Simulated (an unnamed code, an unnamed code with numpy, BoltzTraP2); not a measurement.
# SnI2 (invented, fluorite type): band edges, effective masses and transport

Aim: where do the bands of SnI2 (invented, fluorite type) have their extrema, how heavy are electrons and holes, and what Seebeck coefficient follows?

Main program and level: unnamed code; DFT PBEsol, scalar-relativistic, plane waves, PAW.

Report form: the programs' logs are mostly left out.

## (1) The structure

The structure is cubic, space group Fm-3m (No. 225). The conventional cell has a = 7.566 Å, b = 7.566 Å, c = 7.566 Å, α = 90.00°, β = 90.00°, γ = 90.00°. Nearest to Sn lie 8 I at 3.28 Å. I has 4 Sn at 3.28 Å nearest. Farther neighbours and most contacts between anions are not listed.

## (2) A first look on a coarse mesh

A coarse mesh with broad smearing shows cheaply whether there is a gap and how far the cell is from rest. The later settings follow from it.

Contents of input.yaml:

```yaml
crystal:
  lattice:
    - [0.0, 3.7828, 3.7828]
    - [3.7828, 0.0, 3.7828]
    - [3.7828, 3.7828, 0.0]
  atoms:
    - { symbol: Sn, position: [0.0, 0.0, 0.0] }
    - { symbol: I, position: [0.25, 0.25, 0.25] }
    - { symbol: I, position: [0.75, 0.75, 0.75] }
kpoints:
  mp_grid: { grid: [4, 4, 4] }
hamiltonian:
  xc: pbesol
scf:
  occupations: { method: gaussian, width: 0.1 }
output:
  forces: true
  stress: true
  eigenvalues: true
```

On the command line:

```
> dft run input.yaml --threads 2 --pin off --max-ram 5120MiB --backend cpu --events-out ev --progress --plain --runs-dir out
```

The job ended after 1.1 s (2 threads of Arm Neoverse V2, shared host; peak memory 0.34 GiB; 2 s of CPU time).

A gap read on the k-mesh alone can miss the band edges.

This step gave:

```
free energy                         : -20815.4403 eV
pressure                            : 1.706 GPa
energy per atom                     : -6938.4801 eV
volume per atom                     : 36.09 Å³
VBM k                               : 0, -0.5, -0.5
CBM k                               : 0, 0.25, 0.25
gap on the ground-state mesh        : 1.262 eV
direct gap on the ground-state mesh : 1.766 eV
```

The cell starts compressed (1.7 GPa), and the mesh shows a gap of 1.26 eV.

## (3) Relaxing the structure

Band edges move by tens of meV for each per cent of volume, so cell and ions are relaxed before anything is read from the bands.

input.yaml, the sections that differ from step 2:

```yaml
kpoints:
  mp_grid: { grid: [6, 6, 6] }
scf:
  occupations: { method: gaussian, width: 0.02 }
relax:
  adjacent_minimum: "off"
  f_tol: 0.005
  max_steps: 80
  cell: { stress_tol: 0.05 }
# crystal, hamiltonian, output: as in step 2
```

Wall time 6.3 s (2 threads); peak memory 0.41 GiB; 12 s of CPU time.

Relaxation path:

```tsv
step	energy less that of the first step (eV)	largest force component (eV/Å)	pressure (GPa)	volume (Å³)
1	0.0000	0.0000	1.67	108.26
2	-0.0261	0.0000	0.00	113.69
3*	-0.0269	0.0000	-0.01	113.69
```

Relaxation steps marked * repeat the geometry before them on a plane-wave basis chosen anew for their cell, so energy and pressure can jump there.

Forces are held to the 48 operations that the run works with; a distortion that breaks them can't arise in this run.

```tsv
conventional cell, symmetrised	before	after	change
a (Å)	7.566	7.690	+1.6 %
b (Å)	7.566	7.690	+1.6 %
c (Å)	7.566	7.690	+1.6 %
volume (Å³/atom)	36.09	37.90	+5.0 %
```

Final coordinates:

```cif
data_structure
_symmetry_space_group_name_H-M 'P 1'
_symmetry_Int_Tables_number 1
_cell_length_a 5.4376
_cell_length_b 5.4376
_cell_length_c 5.4376
_cell_angle_alpha 60.000
_cell_angle_beta 60.000
_cell_angle_gamma 60.000
_cell_volume 113.69
loop_
_atom_site_label
_atom_site_type_symbol
_atom_site_fract_x
_atom_site_fract_y
_atom_site_fract_z
_atom_site_occupancy
Sn1 Sn 0.00000 0.00000 0.00000 1
I2 I 0.25000 0.25000 0.25000 1
I3 I 0.75000 0.75000 0.75000 1
```

Numbers from this step:

```yaml
free_energy: -20815.4738 eV
pressure: -0.008772 GPa
energy_per_atom: -6938.4913 eV
volume_per_atom: 37.90 Å³
cbm_k: 0, 0.1667, 0.1667
gap_on_the_ground_state_mesh: 1.355 eV
direct_gap_on_the_ground_state_mesh: 1.711 eV
```

The relaxation ends with a pressure of -0.01 GPa.

## (4) Tighter thresholds

The runs that follow take small differences, which need a base closer to rest than an ordinary relaxation gives.

input.yaml, the sections that differ from step 3:

```yaml
crystal:
  lattice:
    - [0.0, 3.8449939394, 3.8449939394]
    - [3.8449939394, 0.0, 3.8449939394]
    - [3.8449939394, 3.8449939394, 0.0]
  atoms:
    - { symbol: Sn, position: [0.0, 0.0, 0.0] }
    - { symbol: I, position: [0.25, 0.25, 0.25] }
    - { symbol: I, position: [0.75, 0.75, 0.75] }
scf:
  occupations: { method: fixed }
relax:
  adjacent_minimum: "off"
  f_tol: 0.001
  max_steps: 60
  cell: { stress_tol: 0.01 }
# kpoints, hamiltonian, output: as in step 3
```

It took 4.4 s on 2 threads; peak memory 0.4 GiB.

Little changed from the start: no atom moved by 0.005 Å and no cell edge by 0.1 %.

Numbers from this step:

```
pressure : -0.008773 GPa
```

## (5) Band mesh and path

Transport needs the bands over the whole zone. They are solved at fixed density on 14×14×14 points, with empty bands.

input.yaml, the sections that differ from step 4:

```yaml
kpoints:
  mp_grid: { grid: [6, 6, 6] }
  band_path:
    path:
      - [[0.0, 0.0, 0.0], [0.5, 0.0, 0.5], [0.625, 0.25, 0.625]]
      - [[0.375, 0.375, 0.75], [0.0, 0.0, 0.0], [0.5, 0.5, 0.5], [0.5, 0.25, 0.75], [0.5, 0.0, 0.5]]
    npoints: 8
scf:
  occupations: { method: gaussian, width: 0.01 }
  n_extra_bands: 9
output:
  eigenvalues: true
  boltztrap: { nscf_kmesh: [14, 14, 14] }
checkpoint:
  read: start.run
  write: ck
  compress: false
  write_wavefunctions: false
  write_every: 100000
# crystal, hamiltonian: as in step 4
# relax: removed
```

The job ended after 12 s (2 threads; peak memory 0.44 GiB).

Electronic bands along the path, in eV, zero at the Fermi level of the run; v1 is the highest filled band, c1 the lowest empty one:

```tsv
point	v4	v3	v2	v1	c1	c2	c3	c4
Γ	-3.27	-2.14	-2.14	-2.14	0.97	0.97	0.97	4.72
halfway	-2.17	-2.15	-1.53	-1.53	0.64	2.08	2.08	5.22
X	-2.36	-1.06	-1.06	-0.68	1.03	3.08	3.08	4.84
halfway	-2.22	-1.43	-1.19	-0.71	1.45	2.83	2.96	5.03
U	-2.08	-1.88	-1.52	-0.81	2.19	2.48	2.65	5.01
jump to K	-2.08	-1.88	-1.52	-0.81	2.19	2.48	2.65	5.01
halfway	-3.06	-2.75	-1.45	-1.37	1.43	1.58	2.22	5.39
Γ	-3.27	-2.14	-2.14	-2.14	0.97	0.97	0.97	4.72
halfway	-3.35	-2.37	-2.37	-1.16	1.48	1.48	1.55	5.68
L	-3.26	-2.63	-2.63	-0.90	2.25	2.25	3.01	5.47
halfway	-3.26	-1.80	-1.51	-1.32	2.27	2.41	2.69	5.00
W	-3.18	-1.87	-0.91	-0.84	2.18	2.46	2.46	5.58
halfway	-2.12	-1.92	-1.01	-0.74	1.69	2.59	2.92	5.23
X	-2.36	-1.06	-1.06	-0.68	1.03	3.08	3.08	4.84
```

The path shows an indirect gap of 1.32 eV (valence top at X, conduction bottom between Γ and X). The least direct gap is 1.71 eV.

## (6) Locating the extrema

An extremum need not lie on a mesh point. Small steps around each candidate give slope and curvature, and a Newton step moves towards the true extremum.

input.yaml, the sections that differ from step 5:

```yaml
kpoints:
  mp_grid: { grid: [6, 6, 6] }
output:
  eigenvalues: true
  eigenstates:
    kpoints:
      - [0.0, 0.214285714, 0.214285714]
      - [0.0, 0.245215193, 0.245215193]
      - [0.030929479, 0.214285714, 0.245215193]
      - [0.030929479, 0.245215193, 0.214285714]
      - [0.021870444, 0.236156158, 0.258026603]
      - [-0.021870444, 0.236156158, 0.214285714]
      - [0.021870444, 0.258026603, 0.236156158]
      - [-0.021870444, 0.214285714, 0.236156158]
      - [0.043740888, 0.236156158, 0.236156158]
      - [0.0, 0.19241527, 0.236156158]
      - [0.0, 0.183356236, 0.183356236]
      - [-0.030929479, 0.214285714, 0.183356236]
      - [-0.030929479, 0.183356236, 0.214285714]
      - [-0.021870444, 0.19241527, 0.170544826]
      - [0.021870444, 0.19241527, 0.214285714]
      - [-0.021870444, 0.170544826, 0.19241527]
      - [0.021870444, 0.214285714, 0.19241527]
      - [-0.043740888, 0.19241527, 0.19241527]
      - [0.0, 0.236156158, 0.19241527]
# crystal, hamiltonian, scf, checkpoint: as in step 5
```

Run time: 3.5 s. Hardware: 2 threads; peak memory 0.38 GiB; 6.4 s of CPU time.

## (7) Search between mesh points

input.yaml, the sections that differ from step 6:

```yaml
output:
  eigenvalues: true
  eigenstates:
    kpoints:
      - [0.0, 0.221630205, 0.221630205]
      - [0.0, 0.231940032, 0.231940032]
      - [0.010309826, 0.221630205, 0.231940032]
      - [0.010309826, 0.231940032, 0.221630205]
      - [0.007290148, 0.228920353, 0.236210501]
      - [-0.007290148, 0.228920353, 0.221630205]
      - [0.007290148, 0.236210501, 0.228920353]
      - [-0.007290148, 0.221630205, 0.228920353]
      - [0.014580296, 0.228920353, 0.228920353]
      - [0.0, 0.214340057, 0.228920353]
      - [0.0, 0.211320379, 0.211320379]
      - [-0.010309826, 0.221630205, 0.211320379]
      - [-0.010309826, 0.211320379, 0.221630205]
      - [-0.007290148, 0.214340057, 0.207049909]
      - [0.007290148, 0.214340057, 0.221630205]
      - [-0.007290148, 0.207049909, 0.214340057]
      - [0.007290148, 0.221630205, 0.214340057]
      - [-0.014580296, 0.214340057, 0.214340057]
      - [0.0, 0.228920353, 0.214340057]
# crystal, kpoints, hamiltonian, scf, checkpoint: as in step 6
```

Wall time 3.5 s (2 threads); peak memory 0.38 GiB.

## (8) Effective masses

The curvature is taken from levels at small steps around each extremum, in 13 directions and at two step lengths.

input.yaml, the sections that differ from step 7:

```yaml
output:
  eigenvalues: true
  eigenstates:
    kpoints:
      - [0.0, 0.223173341, 0.223173341]
      - [0.0, 0.228068939, 0.228068939]
      - [0.004895598, 0.223173341, 0.228068939]
      - [0.004895598, 0.228068939, 0.223173341]
      - [0.003461711, 0.226635052, 0.230096762]
      - [-0.003461711, 0.226635052, 0.223173341]
      - [0.003461711, 0.230096762, 0.226635052]
      - [-0.003461711, 0.223173341, 0.226635052]
      [... 151 more points cut here ...]
# crystal, kpoints, hamiltonian, scf, checkpoint: as in step 7
```

Elapsed: 14 s, on 2 threads; peak memory 0.52 GiB.

Numbers from this step:

| Item | Value |
| --- | --- |
| gap | 1.312 eV |
| least direct gap at the extrema | 1.711 eV |

Principal masses from central differences at 0.008 and 0.03 1/Å; none where several bands meet, where no mass tensor could be fitted or where the gap at the point is too small for a parabola. Band extrema:

```tsv
band	point	k1	k2	k3	valleys in the zone	degeneracy	E - E_VBM (eV)	direct gap there (eV)	m1 (m_e)	m2 (m_e)	m3 (m_e)	DOS mass of one valley (m_e)	conductivity mass (m_e)	non-parabolicity (1/eV)
conduction	Γ-X 0.45	0	0.2232	0.2232	6	1	1.312	2.248	0.254	0.254	0.759	0.366	0.326	-
valence	X	0	-0.5	-0.5	3	1	0	1.711	0.272	2.5	2.5	1.19	0.67	-
valence	L	0	0	-0.5	4	1	-0.2243	3.156	0.568	0.568	2.33	0.91	0.76	-
```

Cartesian directions of the cell. Directional masses, by row:

```tsv
band	point	branch from the edge	offset from the edge (eV)	m along 100 (m_e)	m along 010 (m_e)	m along 001 (m_e)	m along 110 (m_e)	m along 101 (m_e)	m along 011 (m_e)	m along 111 (m_e)
conduction	Γ-X 0.45	1	0	0.762	0.254	0.254	0.38	0.38	0.254	0.326
valence	X	1	0	0.272	2.52	2.52	0.491	0.491	2.52	0.667
valence	L	1	0	0.762	0.762	0.762	1.14	0.567	0.567	0.62
```

Band alignment, in eV, zero at the valence-band maximum:

```tsv
	energy (eV)
conduction Γ-X 0.45	1.31
valence X	0.00
valence L	-0.22
```

The refined gap is 1.312 eV, 43 meV under the value on the ground-state mesh, which misses an extremum. Spin–orbit coupling is left out, and with these heavy atoms it can move the edges and change the masses.

## (9) Transport from the interpolated bands

The bands are interpolated by star functions and summed on a fine mesh. With rigid bands and one relaxation time τ, the Seebeck coefficient is free of τ and the conductivities scale with it.

This step: DFT PBEsol, scalar-relativistic, plane waves, PAW (unnamed code with numpy post-processing).

Numbers from this step:

* hole density-of-states mass at 300 K: 2.47 m_e, all valleys
* electron density-of-states mass at 300 K: 1.21 m_e, all valleys; rough where light
* gap used: 1.312 eV

Rigid bands, constant relaxation time; rows that the mesh does not resolve are left out; x, y and z agree. Transport, by row, the first 40 of 48 rows:

```tsv
T (K)	doping (cm^-3, + holes)	mu - E_VBM (eV)	S x (uV/K)	sigma/tau x (1/(Ω m s))	kappa_e/tau x (W/(m K s))	S² sigma/tau x (W/(m K² s))	R_H, B along z (cm³/C)	Lorenz number (1e-8 V²/K²)	conductivity mass (m_e)	minority/majority carriers	mean S with tau ~ 1/DOS (uV/K)
300	-1.00e21	1.572	-38.7	7.22e19	5.00e14	1.08e11	-0.00567	2.31	0.39	3.70e-28	-13
300	-3.00e20	1.431	-89.6	2.25e19	1.50e14	1.81e11	-0.0192	2.22	0.376	2.90e-25	-61.9
300	-1.00e20	1.365	-146.3	7.90e18	5.14e13	1.69e11	-0.0585	2.17	0.357	1.20e-23	-93.5
300	-3.00e19	1.317	-227.4	2.51e18	1.56e13	1.30e11	-0.196	2.07	0.337	2.40e-22	-162.8
300	-1.00e19	1.283	-313.9	8.55e17	5.20e12	8.42e10	-0.59	2.03	0.33	2.70e-21	-246.3
300	-3.00e18	1.25	-414.6	2.59e17	1.56e12	4.45e10	-1.97	2.01	0.327	3.20e-20	-345.9
300	-1.00e18	1.221	-508.4	8.64e16	5.19e11	2.23e10	-5.91	2	0.326	3.00e-19	-439.4
300	-1.00e17	1.161	-706.4	8.66e15	5.19e10	4.32e9	-59.1	2	0.326	3.00e-17	-637.3
300	1.00e17	0.1778	818.2	4.08e15	2.26e10	2.73e9	29	1.84	0.69	3.00e-17	772.3
300	1.00e18	0.1182	619.8	4.08e16	2.26e11	1.57e10	2.9	1.84	0.69	3.00e-19	574
300	3.00e18	0.0896	525.3	1.22e17	6.78e11	3.38e10	0.967	1.85	0.69	3.30e-20	479.6
300	1.00e19	0.0579	422	4.08e17	2.27e12	7.27e10	0.29	1.85	0.69	2.90e-21	376.9
300	3.00e19	0.0278	328.5	1.23e18	6.86e12	1.33e11	0.0963	1.86	0.688	3.00e-22	284.9
300	1.00e20	-0.0093	228.8	4.12e18	2.36e13	2.16e11	0.0286	1.91	0.684	2.10e-23	188.7
300	3.00e20	-0.0543	145.1	1.25e19	7.58e13	2.63e11	0.00934	2.03	0.678	1.30e-24	108.6
300	1.00e21	-0.1364	76.1	4.08e19	2.76e14	2.36e11	0.00257	2.26	0.69	1.60e-26	43.5
600	-1.00e21	1.56	-77.7	6.88e19	8.89e14	4.16e11	-0.00573	2.15	0.409	2.30e-14	-38.3
600	-3.00e20	1.412	-150.7	2.22e19	2.63e14	5.04e11	-0.0192	1.97	0.381	1.40e-12	-106.9
600	-1.00e20	1.326	-230.3	7.60e18	8.83e13	4.03e11	-0.058	1.94	0.371	2.10e-11	-174.3
600	-3.00e19	1.253	-326.7	2.32e18	2.67e13	2.48e11	-0.194	1.92	0.364	2.90e-10	-264.2
600	-1.00e19	1.193	-419	7.78e17	8.93e12	1.37e11	-0.584	1.91	0.362	2.80e-9	-354.4
600	-3.00e18	1.13	-521.8	2.34e17	2.68e12	6.37e10	-1.95	1.91	0.361	3.20e-8	-456.5
600	-1.00e18	1.073	-616.2	7.81e16	8.94e11	2.96e10	-5.84	1.91	0.361	2.90e-7	-550.7
600	-1.00e17	0.9533	-814.5	7.81e15	8.99e10	5.18e9	-58.4	1.92	0.361	2.90e-5	-748.9
600	1.00e17	0.4128	909.6	4.06e15	4.80e10	3.36e9	26.8	1.97	0.694	2.90e-5	854.5
600	1.00e18	0.2937	711.3	4.06e16	4.71e11	2.05e10	2.68	1.94	0.694	2.90e-7	656.5
600	3.00e18	0.2367	616.7	1.22e17	1.41e12	4.63e10	0.894	1.94	0.694	3.20e-8	561.9
600	1.00e19	0.1741	513.2	4.06e17	4.72e12	1.07e11	0.268	1.94	0.695	2.80e-9	458.4
600	3.00e19	0.1161	419	1.22e18	1.42e13	2.14e11	0.0892	1.94	0.695	3.10e-10	364.3
600	1.00e20	0.0498	317.2	4.05e18	4.78e13	4.08e11	0.0266	1.97	0.695	2.60e-11	262.7
600	3.00e20	-0.0183	227.9	1.21e19	1.47e14	6.29e11	0.0087	2.03	0.698	2.30e-12	173.7
600	1.00e21	-0.1165	142.8	3.94e19	5.15e14	8.04e11	0.00245	2.18	0.715	1.00e-13	87.7
900	-1.00e21	1.542	-112	6.58e19	1.19e15	8.25e11	-0.00574	2.01	0.428	1.40e-9	-66
900	-3.00e20	1.377	-194.7	2.13e19	3.56e14	8.07e11	-0.0192	1.86	0.397	3.70e-8	-143
900	-1.00e20	1.27	-281.4	7.26e18	1.19e14	5.75e11	-0.0579	1.82	0.388	4.50e-7	-224.1
900	-3.00e19	1.168	-381.8	2.20e18	3.57e13	3.21e11	-0.193	1.81	0.384	5.60e-6	-321.5
900	-1.00e19	1.08	-475.4	7.36e17	1.20e13	1.66e11	-0.581	1.81	0.383	5.20e-5	-414.2
900	-3.00e18	0.986	-578.2	2.21e17	3.80e12	7.39e10	-1.93	1.91	0.383	5.80e-4	-517
900	-1.00e18	0.9009	-667.7	7.42e16	1.86e12	3.31e10	-5.74	2.78	0.382	0.0052	-609.6
900	-1.00e17	0.7469	-602.6	1.17e16	4.38e12	4.23e9	-30.9	41.8	-	0.28	-700.5
```

Mean of the diagonal. The Seebeck coefficient by p-type doping:

```tsv
p-type doping (cm^-3)	300 K (μV/K)	600 K (μV/K)	900 K (μV/K)
1.0e17	818	910	290
1.0e18	620	711	752
3.0e18	525	617	674
1.0e19	422	513	573
3.0e19	328	419	478
1.0e20	229	317	376
3.0e20	145	228	285
1.0e21	76.1	143	192
```

(Continued in part 2 of 2.)

[Launcher and loader lines and one remark on files are left out of these logs.]

[Logs are printed without paths, hosts, clocks, repeated set-up lines and the standing remarks that a program may print on its own settings, such as how far it seeks lower states.]

[Hosts, paths, dates, database ids (printed as entryN), source tags and the programs' standing remarks are cut or masked in the printed files.]
